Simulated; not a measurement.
**Simulated STM of Ag(111)-(2x2)-Gd surface alloy**

Aim: Tersoff-Hamann images and vacuum spectra of Ag(111)-(2x2)-Gd surface alloy.

Method: plane-wave DFT, PBE, built-in PAW, in the first sound run; inputs show where later runs differ.

### 1. The structure

The cell holds 16 atoms: 15 Ag and 1 Gd. Its edges and angles: a = 5.784 Å, b = 5.784 Å, c = 25.200 Å, α = 90.0°, β = 90.0°, γ = 60.0°. Vacuum lies along c.

### 2. Relaxing the slab

The structure is relaxed first, because levels and dipoles at a surface follow the positions of the outer atoms.

The input, input.yaml:

```yaml
crystal:
  lattice:
    - [5.7841334701, 0.0, 0.0]
    - [2.8920667351, 5.009206524, 0.0]
    - [0.0, 0.0, 25.200087803]
  atoms:
    - { symbol: Ag, position: [0.0, 0.0, 0.3373004121] }
    - { symbol: Ag, position: [0.0, 0.5, 0.3373004121] }
    - { symbol: Ag, position: [0.5, 0.0, 0.3373004121] }
    - { symbol: Ag, position: [0.5, 0.5, 0.3373004121] }
    - { symbol: Ag, position: [0.16666667, 0.16666667, 0.4310049507] }
    - { symbol: Ag, position: [0.16666667, 0.66666667, 0.4310049507] }
    - { symbol: Ag, position: [0.66666667, 0.16666667, 0.4310049507] }
    - { symbol: Ag, position: [0.66666667, 0.66666667, 0.4310049507] }
    - { symbol: Ag, position: [0.33333333, 0.33333333, 0.5247094893] }
    - { symbol: Ag, position: [0.33333333, 0.83333333, 0.5247094893] }
    - { symbol: Ag, position: [0.83333333, 0.33333333, 0.5247094893] }
    - { symbol: Ag, position: [0.83333333, 0.83333333, 0.5247094893] }
    - { symbol: Ag, position: [0.0, 0.0, 0.618414028] }
    - { symbol: Ag, position: [0.0, 0.5, 0.618414028] }
    - { symbol: Ag, position: [0.5, 0.0, 0.618414028] }
    - { symbol: Gd, position: [0.5, 0.5, 0.6626995879], spin: 7.0 }
magnetization:
  spin_polarized: true
kpoints:
  mp_grid: { grid: [6, 6, 1] }
hamiltonian:
  xc: pbe
scf:
  occupations: { method: fermi_dirac, width: 0.1 }
  convergence: { dr2_threshold: 1.0e-08 }
efield:
  axis: 3
  dipole_correction: true
  ramp_position: 0.97
  ramp_width: 0.06
relax:
  f_tol: 0.015
  max_steps: 90
  constraints: [{ sites: [0, 1, 2, 3, 4, 5, 6, 7] }]
output:
  write_potential: true
  write_density: true
  volumetric_format: npy
```

On the command line:

```console
dft run input.yaml --threads 4 --pin off --max-ram 12288MiB --backend cpu --events-out ev --progress --plain --runs-dir out
```

Numbers of over 12 decimals in the logs are rounded to 6 here.

Output:

```text
Engine: dft, x86_64-unknown-linux-gnu
Pseudopotentials: kind: paw
Pseudopotential: Ag, paw, valence charge 19, recommended cutoff 420 eV (normal), Ag.paw
Pseudopotential: Gd, paw, valence charge 18, recommended cutoff 420 eV (normal), Gd.paw
Functional definition: PBE
  parameter kappa = 0.804
  parameter beta = 0.066725
  exchange = pbe_x(kappa = kappa, mu = beta*pi^2/3)
  correlation = pbe_c(beta = beta)
Crystal: 16 atoms, lattice volume = 730.145 Å³
Basis set: ecut = 420 eV, 14353 PW (Γ), exchange–correlation on 80×80×360 points (8 copies of the dense FFT grid, shifted against one another)
Bands: 186, of which v1, the nominal top of the filled ones, is band 152 counted from 1 (151 counted from 0)
Symmetry: 6 space group operations
k-points: 7 of 36 (time reversal used)
Non-local potential: Ag, projectors of the file, l = 0: 3, l = 1: 2, l = 2: 2, l = 3: 1
Non-local potential: Gd, projectors of the file, l = 0: 3, l = 1: 2, l = 2: 2, l = 3: 3
PAW form: soft (Blöchl's): semilocal exchange-correlation on the pseudo side does not see the compensation charge
PAW one-centre angular grid: Ag, 590 points (default); XC on 64 Gauss nodes
PAW one-centre angular grid: Gd, 590 points (default); XC on 64 Gauss nodes
Initial density: superposition of atomic densities (neutral atoms: chi_scale 0, normalization atom)
Starting moments: Σ|m| = 7 μB on 1 of 16 sites
Initial wavefunctions: pseudopotential atomic-orbital guess
Functional: x = pbe(κ = 0.804, μ = 0.219515), c = pbe(β = 0.066725)
SCF iter   1: F=—  HF=-123191.919054 eV  |F-HF|=—  |Δ(HF+E_count)|=         —  Δρ=2.05e-2 (↑2.05e-2 ↓2.04e-2)  dr2=1.45e1  dr2_m=5.97e-2  M=6.987 μB ∫|m|=7.047 μB  β_m=1.00  ethr=3.10e-3  p=-0.000 e·Å  D=-2.08e-7 V/Å  ΔV_dip=0.00 eV  dr2_dipole=2.06e-2  V_vac-E_F(+/−)=4.57/4.57 eV  ⟨swp⟩=6.1  Hψ=10041  notcnv=0  defer=116
Mixer restart at iter 1: flushing history
efield: sawtooth ramp at fractional position 0.9700 (set: `efield.ramp_position`, or a place that a band, a saddle search or an elastic batch's reference lends), width 0.0600; the density the first Hamiltonian is built on has a dipole p = -0.000 e·Å; the dipole correction subtracts the counter field D = -2.08e-7 V/Å, which shifts the + side's vacuum level by +0.00 eV against the − side's; the planar-averaged density in the ramp window peaks in size at 1.6e-6 e/Å³
preconditioner: auto → LDOS  [metal: Δε(μ)=0.059 eV  Ē_g=8.371 eV  σ=0.100 eV  W_gap=0.14  n_scr=162 (ndim 8)  ℏωp=18.5 eV  f_vac=0.559  D(μ)=9.33/eV (n_scr^D=54)]
spin=Collinear: LDOS preconditioning applied to the charge; magnetization (m = ρ↑ − ρ↓) channel mixes plain (no charge-response kernel on spin).
SCF iter   2: F=—  HF=-123188.634160 eV  |F-HF|=—  |Δ(HF+E_count)|=    3.28e0  Δρ=7.66e-3 (↑7.61e-3 ↓7.66e-3)  dr2=2.72e0  dr2_m=1.37e-3  M=7.012 μB ∫|m|=7.069 μB  β_m=0.38  ethr=3.10e-3  p=0.092 e·Å  D=2.27e-2 V/Å  ΔV_dip=-0.57 eV  dr2_dipole=2.90e-2  V_vac-E_F(+/−)=4.00/4.57 eV  ⟨swp⟩=2.0  Hψ=4460  notcnv=0  defer=214
density mixer auto → msr1: a metal under ldos (density of states about μ 0.94 of a free-electron gas's, 162 screened modes)
SCF iter   3: F=—  HF=-123188.088002 eV  |F-HF|=—  |Δ(HF+E_count)|=   5.46e-1  Δρ=3.73e-3 (↑3.73e-3 ↓3.38e-3)  dr2=4.86e-1  dr2_m=6.29e-3  M=7.030 μB ∫|m|=7.086 μB  β_m=0.59  ethr=8.99e-4  p=0.201 e·Å  D=4.97e-2 V/Å  ΔV_dip=-1.25 eV  dr2_dipole=2.59e-3  V_vac-E_F(+/−)=3.28/4.53 eV  ⟨swp⟩=2.3  Hψ=4028  notcnv=0  defer=214
SCF iter   4: F=—  HF=-123188.081696 eV  |F-HF|=—  |Δ(HF+E_count)|=   6.31e-3  Δρ=1.38e-3 (↑1.04e-3 ↓1.38e-3)  dr2=7.45e-2  dr2_m=1.58e-3  M=7.053 μB ∫|m|=7.110 μB  β_m=0.54  ethr=1.60e-4  p=0.297 e·Å  D=7.36e-2 V/Å  ΔV_dip=-1.85 eV  dr2_dipole=1.14e-2  V_vac-E_F(+/−)=2.63/4.48 eV  ⟨swp⟩=2.1  Hψ=4531  notcnv=0  defer=219
SCF iter   5: F=—  HF=-123188.081718 eV  |F-HF|=—  |Δ(HF+E_count)|=   2.23e-5  Δρ=4.90e-4 (↑4.37e-4 ↓4.90e-4)  dr2=1.66e-2  dr2_m=2.71e-4  M=7.076 μB ∫|m|=7.131 μB  β_m=0.70  ethr=2.46e-5  p=0.305 e·Å  D=7.57e-2 V/Å  ΔV_dip=-1.91 eV  dr2_dipole=5.24e-3  V_vac-E_F(+/−)=2.55/4.46 eV  ⟨swp⟩=2.1  Hψ=3665  notcnv=0  defer=225
SCF iter   6: F=—  HF=-123188.087439 eV  |F-HF|=—  |Δ(HF+E_count)|=   5.72e-3  Δρ=2.99e-4 (↑2.99e-4 ↓2.93e-4)  dr2=1.77e-3  dr2_m=2.37e-4  M=7.104 μB ∫|m|=7.159 μB  β_m=0.73  ethr=5.48e-6  p=0.305 e·Å  D=7.56e-2 V/Å  ΔV_dip=-1.90 eV  dr2_dipole=6.90e-5  V_vac-E_F(+/−)=2.53/4.43 eV  ⟨swp⟩=2.0  Hψ=4090  notcnv=0  defer=225
SCF iter   7: F=—  HF=-123188.087593 eV  |F-HF|=—  |Δ(HF+E_count)|=   1.54e-4  Δρ=1.70e-4 (↑1.70e-4 ↓1.09e-4)  dr2=6.95e-4  dr2_m=3.27e-5  M=7.112 μB ∫|m|=7.167 μB  β_m=0.67  ethr=5.85e-7  p=0.307 e·Å  D=7.60e-2 V/Å  ΔV_dip=-1.92 eV  dr2_dipole=1.00e-4  V_vac-E_F(+/−)=2.51/4.43 eV  ⟨swp⟩=2.0  Hψ=4564  notcnv=0  defer=225
SCF iter   8: F=—  HF=-123188.087495 eV  |F-HF|=—  |Δ(HF+E_count)|=   9.74e-5  Δρ=2.99e-5 (↑2.83e-5 ↓2.99e-5)  dr2=1.05e-5  dr2_m=3.07e-6  M=7.118 μB ∫|m|=7.173 μB  β_m=0.69  ethr=2.29e-7  p=0.307 e·Å  D=7.60e-2 V/Å  ΔV_dip=-1.91 eV  dr2_dipole=8.12e-7  V_vac-E_F(+/−)=2.51/4.43 eV  ⟨swp⟩=2.0  Hψ=3874  notcnv=0  defer=225
SCF iter   9: F=—  HF=-123188.087501 eV  |F-HF|=—  |Δ(HF+E_count)|=   5.46e-6  Δρ=8.05e-6 (↑8.05e-6 ↓5.55e-6)  dr2=2.74e-6  dr2_m=8.11e-8  M=7.119 μB ∫|m|=7.174 μB  β_m=0.65  ethr=3.46e-9  p=0.307 e·Å  D=7.60e-2 V/Å  ΔV_dip=-1.91 eV  dr2_dipole=3.62e-7  V_vac-E_F(+/−)=2.51/4.43 eV  ⟨swp⟩=3.1  Hψ=5152  notcnv=0  defer=225
SCF iter  10: F=—  HF=-123188.087501 eV  |F-HF|=—  |Δ(HF+E_count)|=   7.85e-7  Δρ=3.23e-6 (↑3.23e-6 ↓2.92e-6)  dr2=3.43e-7  dr2_m=1.96e-8  M=7.120 μB ∫|m|=7.175 μB  β_m=0.76  ethr=9.05e-10  p=0.307 e·Å  D=7.60e-2 V/Å  ΔV_dip=-1.91 eV  dr2_dipole=7.00e-8  V_vac-E_F(+/−)=2.51/4.43 eV  ⟨swp⟩=2.0  Hψ=3885  notcnv=0  defer=225
SCF iter  11: F=—  HF=-123188.087502 eV  |F-HF|=—  |Δ(HF+E_count)|=   7.10e-7  Δρ=2.41e-6 (↑2.41e-6 ↓1.92e-6)  dr2=3.79e-7  dr2_m=1.97e-9  M=7.121 μB ∫|m|=7.176 μB  β_m=0.64  ethr=1.13e-10  p=0.307 e·Å  D=7.60e-2 V/Å  ΔV_dip=-1.91 eV  dr2_dipole=1.29e-7  V_vac-E_F(+/−)=2.51/4.43 eV  ⟨swp⟩=2.0  Hψ=3980  notcnv=0  defer=225
SCF iter  12: F=—  HF=-123188.087502 eV  |F-HF|=—  |Δ(HF+E_count)|=   2.35e-8  Δρ=9.82e-7 (↑9.82e-7 ↓8.86e-7)  dr2=3.37e-8  dr2_m=6.91e-10  M=7.121 μB ∫|m|=7.176 μB  β_m=0.75  ethr=1.13e-10  p=0.307 e·Å  D=7.60e-2 V/Å  ΔV_dip=-1.91 eV  dr2_dipole=6.26e-9  V_vac-E_F(+/−)=2.51/4.43 eV  ⟨swp⟩=2.2  Hψ=3546  notcnv=0  defer=225
[...]
SCF iter   5: F=—  HF=-123188.230145 eV  |F-HF|=—  |Δ(HF+E_count)|=   8.71e-7  Δρ=5.02e-6 (↑4.40e-6 ↓5.02e-6)  dr2=4.97e-7  dr2_m=1.75e-8  M=7.158 μB ∫|m|=7.191 μB  β_m=0.62  ethr=4.52e-9  p=0.224 e·Å  D=5.56e-2 V/Å  ΔV_dip=-1.40 eV  dr2_dipole=1.38e-8  V_vac-E_F(+/−)=3.04/4.44 eV  ⟨swp⟩=2.0  Hψ=3487  notcnv=0  defer=211
SCF iter   6: F=—  HF=-123188.230145 eV  |F-HF|=—  |Δ(HF+E_count)|=   1.02e-7  Δρ=2.66e-6 (↑2.66e-6 ↓2.26e-6)  dr2=1.41e-7  dr2_m=1.06e-8  M=7.158 μB ∫|m|=7.191 μB  β_m=0.58  ethr=1.64e-10  p=0.224 e·Å  D=5.56e-2 V/Å  ΔV_dip=-1.40 eV  dr2_dipole=1.59e-8  V_vac-E_F(+/−)=3.04/4.44 eV  ⟨swp⟩=2.4  Hψ=4895  notcnv=0  defer=211
SCF iter   7: F=—  HF=-123188.230145 eV  |F-HF|=—  |Δ(HF+E_count)|=   2.81e-8  Δρ=1.23e-6 (↑1.23e-6 ↓9.41e-7)  dr2=3.35e-8  dr2_m=4.44e-9  M=7.157 μB ∫|m|=7.191 μB  β_m=0.79  ethr=4.66e-11  p=0.224 e·Å  D=5.56e-2 V/Å  ΔV_dip=-1.40 eV  dr2_dipole=9.88e-9  V_vac-E_F(+/−)=3.04/4.44 eV  ⟨swp⟩=2.0  Hψ=4121  notcnv=0  defer=211
SCF iter   8: F=—  HF=-123188.230145 eV  |F-HF|=—  |Δ(HF+E_count)|=   2.85e-8  Δρ=7.64e-7 (↑7.64e-7 ↓7.22e-7)  dr2=1.46e-8  dr2_m=9.02e-10  M=7.157 μB ∫|m|=7.191 μB  β_m=0.70  ethr=1.11e-11  p=0.224 e·Å  D=5.56e-2 V/Å  ΔV_dip=-1.40 eV  dr2_dipole=7.82e-11  V_vac-E_F(+/−)=3.04/4.44 eV  ⟨swp⟩=2.0  Hψ=4145  notcnv=0  defer=211
SCF iter   9: F=—  HF=-123188.230145 eV  |F-HF|=—  |Δ(HF+E_count)|=  7.71e-10  Δρ=2.80e-7 (↑2.80e-7 ↓2.37e-7)  dr2=1.08e-9  dr2_m=1.88e-10  M=7.157 μB ∫|m|=7.191 μB  β_m=0.68  ethr=4.82e-12  p=0.224 e·Å  D=5.56e-2 V/Å  ΔV_dip=-1.40 eV  dr2_dipole=4.35e-11  V_vac-E_F(+/−)=3.04/4.44 eV  ⟨swp⟩=2.1  Hψ=4160  notcnv=0  defer=211
SCF iter  10: F=-123188.230145 eV  HF=-123188.230145 eV  |F-HF|=3.64e-10  |Δ(HF+E_count)|=  2.76e-10  Δρ=1.37e-7 (↑8.59e-8 ↓1.37e-7)  dr2=3.97e-10  dr2_m=4.23e-11  M=7.157 μB ∫|m|=7.191 μB  ethr=1.00e-12  p=0.224 e·Å  D=5.56e-2 V/Å  ΔV_dip=-1.40 eV  dr2_dipole=9.98e-11  V_vac-E_F(+/−)=3.04/4.44 eV  ⟨swp⟩=5.6  Hψ=14857  notcnv=0
SCF 4 converged in 10 iterations: F = -123188.230145 eV  dr2 = 3.97e-10
  greatest PAW one-centre occupation: 1.001 electrons in one spin orbital (limit 2), on the Ag atom at site 12 (counted from 0), in its partial waves of l = 0
relax step   4: F+E_penalty+E_count = -123188.23014481 eV  Δ(F+E_penalty+E_count) = -3.418e-4 eV  max|allowed force component| = 4.243e-3 eV/Å  Δτ_max = 0.0096 Å  (10 SCF iters, accepted)
NSCF: frozen V_eff on 7 k-points
the band table was solved once a step of the walk had ended and its energy, with any forces and stress, was formed, with the checks that follow a solve (11298 applications of the Hamiltonian). They found nothing against the state; the energy, forces and stress were not computed again (output.eigenvalues in the input reference)
WARN: The output density's exchange-correlation potential varies sharply where the density is thin. Do not read a vacuum level from v_tot or v_xc, or from such a field of the output density. On a cell that repeats whose density bears no net charge and no dipole along the vacuum's axis use v_es (v_loc + v_h of the components); under efield.dipole_correction with no amplitude use v_es + v_field, which holds any externa [...]
SCF converged after 10 iterations
Magnetization: 7.1574 μB (155.0787 up, 147.9213 down)
Absolute magnetization: 7.1986 μB (∫|ρ↑−ρ↓|, with the PAW one-centre terms)
Spin contamination: 0.2321 ħ² per cell (⟨S²⟩ above its minimum at these occupations)
Per-site moments (μB) at R_I (Å): [(0.00162845, 1.192978), (0.00162845, 1.192978), (0.00162845, 1.192978), (0.00299445, 1.192978), (0.0011465, 1.192978), (0.00017882, 1.192978), (0.00017882, 1.192978), (0.00017882, 1.192978), (0.00407242, 1.177619), (0.00407242, 1.177619), (0.00407242, 1.177619), (0.00101096, 1.193222), (0.00875359, 1.187726), (0.00875359, 1.187726), (0.00875359, 1.187726), (6.853116, 1.225173)]
Free energy (F): -123188.230145 eV
Harris-Foulkes:  -123188.230145 eV  (|F-HF|=3.64e-10)
Internal energy: -123187.935670 eV  (E = F + TS)
E sigma→0 (E₀):  -123188.082907 eV
Entropy (-TS):   -0.294475 eV (-18.405 meV/atom)
Fermi energy:    4.437189 eV
Dipole field:    D = 0.055560 V/Å  (p = 0.224185 e·Å, saw-weighted, corrected)
Work function:   Φ+ = 3.0428 eV   Φ− = 4.4429 eV
Levels:          The Fermi level and band energies are counted from a zero that moves with the ramp; work functions are not
--- Per-component energies (eV) ---
  E_band       = -7368.717611
  E_kinetic    = 8305.200662
  E_local      = -502723.145206  (includes V_loc(G=0)·N_el)
  E_nonlocal   = 1498.009556
  E_hartree    = 247797.856945
  E_xc         = -3001.096625
  E_vxc        = -3769.239488  (∫ρ·V_xc dr)
  E_paw        = -64984.322018  (= ΣΔE_a)
  E_vpaw       = -6283.707264  (= ΣTr[D̂ρ^β])
  E_aug_tail   = 0.004874  (compensation charges beyond the density's cutoff)
  E_efield     = 0.006228  (sawtooth field / dipole correction)
  E_vefield    = 8.441555  (∫n·V_field dr)
  E_ewald      = 189919.549914
  E_smearing   = -0.294475  (= −TS)
  E_closure    = 0.000000  (closes the sum)
  Σ components = -123188.230145   (vs F -123188.230145, Δ=0.00e0)
--- Forces (eV/Å), atoms counted from 1 ---
  atom   1  Ag     0.00767929     0.00443364    -0.16448945
  atom   2  Ag    -0.00000000    -0.00886728    -0.16448945
  atom   3  Ag    -0.00767929     0.00443364    -0.16448945
  atom   4  Ag    -0.00000000    -0.00000000    -0.16505720
  atom   5  Ag    -0.00000000    -0.00000000     0.21303623
  atom   6  Ag     0.01323207    -0.00763954     0.14760105
  atom   7  Ag     0.00000000     0.01527908     0.14760105
  atom   8  Ag    -0.01323207    -0.00763954     0.14760105
  atom   9  Ag     0.00226930     0.00131018    -0.00360030
  atom  10  Ag    -0.00000000    -0.00262036    -0.00360030
  atom  11  Ag    -0.00226930     0.00131018    -0.00360030
  atom  12  Ag    -0.00000000     0.00000000     0.00405609
  atom  13  Ag     0.00105977     0.00061186     0.00424289
  atom  14  Ag    -0.00000000    -0.00122372     0.00424289
  atom  15  Ag    -0.00105977     0.00061186     0.00424289
  atom  16  Gd     0.00000000     0.00000000    -0.00330970
  max |Σ_I F_I| component: 1.20e-5 eV/Å
--- Band table (eV; the first three rows and the last of 14) ---
  k-point 0 ↑: bands = [... 148 lower, 1.7133, 2.8336, 4.3203, 4.3852, 4.4183, 4.4183, 5.0834, 5.0834, ... 30 higher]
  k-point 1 ↑: bands = [... 148 lower, 1.5926, 3.0374, 3.1187, 3.6294, 4.0567, 4.2538, 4.5725, 4.6948, ... 30 higher]
  k-point 2 ↑: bands = [... 148 lower, 1.5622, 2.0430, 2.1598, 3.3700, 3.7573, 4.0933, 4.1175, 4.4472, ... 30 higher]
  k-point 6 ↓: bands = [... 148 lower, 4.7139, 4.7492, 4.7985, 4.8194, 4.8273, 4.8294, 4.8572, 4.9929, ... 30 higher]
--- Relaxed structure (4 steps of the walk, 4 accepted, 0 SCFs on fresh bases) ---
  F+E_penalty+E_count = -123188.23014481 eV   max|allowed force component| = 4.243e-3 eV/Å
  atoms:
    - { symbol: Ag, position: [0.0, 0.0, 0.337300] }
    - { symbol: Ag, position: [0.0, 0.500000, 0.337300] }
    - { symbol: Ag, position: [0.5, 0, 0.337300] }
    - { symbol: Ag, position: [0.5, 0.500000, 0.337300] }
    - { symbol: Ag, position: [0.166667, 0.166667, 0.431005] }
    - { symbol: Ag, position: [0.166667, 0.666667, 0.431005] }
    - { symbol: Ag, position: [0.666667, 0.166667, 0.431005] }
    - { symbol: Ag, position: [0.666667, 0.666667, 0.431005] }
    - { symbol: Ag, position: [0.335479, 0.335479, 0.527193] }
    - { symbol: Ag, position: [0.335479, 0.829042, 0.527193] }
    - { symbol: Ag, position: [0.829042, 0.335479, 0.527193] }
    - { symbol: Ag, position: [0.833333, 0.833333, 0.525029] }
    - { symbol: Ag, position: [-0.000733609, -0.000733609, 0.621064] }
    - { symbol: Ag, position: [-0.000733609, 0.501467, 0.621064] }
    - { symbol: Ag, position: [0.501467, -0.000733609, 0.621064] }
    - { symbol: Gd, position: [0.5, 0.500000, 0.647904] }
```

It took 4.7 min on 4 threads of Intel Xeon Platinum 8488C (Sapphire Rapids), shared host; peak memory 3.3 GiB; 18 min of CPU time.

Step by step:

| step | energy less that of the first step (eV) | largest force component (eV/Å) |
| --- | --- | --- |
| 1 | 0.0000 | 0.5562 |
| 2 | -0.1195 | 0.1987 |
| 3 | -0.1423 | 0.0173 |
| 4 | -0.1426 | 0.0042 |

Forces are held to the 6 operations that the run works with; a distortion that breaks them can't arise in this run.

The atoms that moved most (Å):

| atom | dx | dy | dz | length |
| --- | --- | --- | --- | --- |
| Gd16 | 0.000 | 0.000 | -0.373 | 0.373 |
| Ag14 | 0.000 | 0.007 | 0.067 | 0.067 |
| Ag15 | 0.006 | -0.004 | 0.067 | 0.067 |
| Ag13 | -0.006 | -0.004 | 0.067 | 0.067 |
| Ag9 | 0.019 | 0.011 | 0.063 | 0.066 |
| Ag10 | 0.000 | -0.021 | 0.063 | 0.066 |
| Ag11 | -0.019 | 0.011 | 0.063 | 0.066 |
| Ag12 | 0.000 | 0.000 | 0.008 | 0.008 |

This step gave:

- energy at zero smearing: -123188.0829 eV
- total moment: 7.157 μB
- work function, upper face: 3.043 eV
- work function, lower face: 4.443 eV
- dipole along the normal: 0.2242 e·Å
- step between the vacuum levels: -1.400 eV

Site moment by atom:

| atom | site moment (μB) |
| --- | --- |
| Ag1 | 0.00 |
| Ag2 | 0.00 |
| Ag3 | 0.00 |
| Ag4 | 0.00 |
| Ag5 | 0.00 |
| Ag6 | 0.00 |
| Ag7 | 0.00 |
| Ag8 | 0.00 |
| Ag9 | 0.00 |
| Ag10 | 0.00 |
| Ag11 | 0.00 |
| Ag12 | 0.00 |
| Ag13 | 0.01 |
| Ag14 | 0.01 |
| Ag15 | 0.01 |
| Gd16 | 6.85 |

The relaxation took 4 steps and lowered the energy by 0.14 eV; the largest force on the free atoms ends at 0.0042 eV/Å.

The work function of the upper face is 3.04 eV.

(Part 1 of 3 ends here.)

[Logs are printed without paths, hosts, clocks, repeated set-up lines and the standing remarks that a program may print on its own settings, such as how far it seeks lower states.]

[Hosts, paths, dates, database ids (printed as entryN), source tags and the programs' standing remarks are cut or masked in the printed files.]
